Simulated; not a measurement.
Computed results, one entry a study.

**Al(111) / 5.5 Å vacuum / Os(0001): current against voltage**

The cell holds 24 atoms: 11 Al and 13 Os. Cell: a = 2.862 Å, b = 2.862 Å, c = 66.519 Å, α = 90.0°, β = 90.0°, γ = 120.0°. It derives from Al and Os. Regions: left lead, 11 atoms (11 Al); right lead, 13 atoms (13 Os). Vacuum lies along c.

| Property | Result |
| --- | --- |
| method | plane-wave DFT, PBE, PAW files; density and current solved under bias between two reservoirs (Landauer), atoms on ideal sites; PAW set soft_1 (and 1 further level or step) |
| program | unnamed code |
| settings of one run | cutoff 420 eV, 8×8×1 k-mesh, Fermi-Dirac occupations, smearing width 0.1 eV, left face Al(111), right face Os(0001), gap 5.5 A, plane to plane, PAW set soft 1 |
| cost | 2 runs, 19 min in all on 4 threads of Arm Neoverse V1, shared host (the runs of this entry) |
| notes | The program’s warnings: xc potential rough in thin density. Spin-orbit coupling is left out, which matters for Os. |
| conductance at 0 V | 5.9e13 S/m² |
| current density at -0.6 V | -3.84e13 A/m² |
| current density at -0.3 V | -1.96e13 A/m² |
| current density at 0.3 V | 1.37e13 A/m² |
| current density at 0.6 V | 2.64e13 A/m² |
| voltage drop at 0.6 V | 0.583 V |

The junction passes 2.6e13 A/m² at 0.6 V and has a conductance of 5.9e13 S/m² at 0 V. With 0.054 G0 per surface cell the junction lies between tunnelling and contact.

[Hosts, paths, dates, database ids (printed as entryN), source tags and the programs' standing remarks are cut or masked in the printed files.]
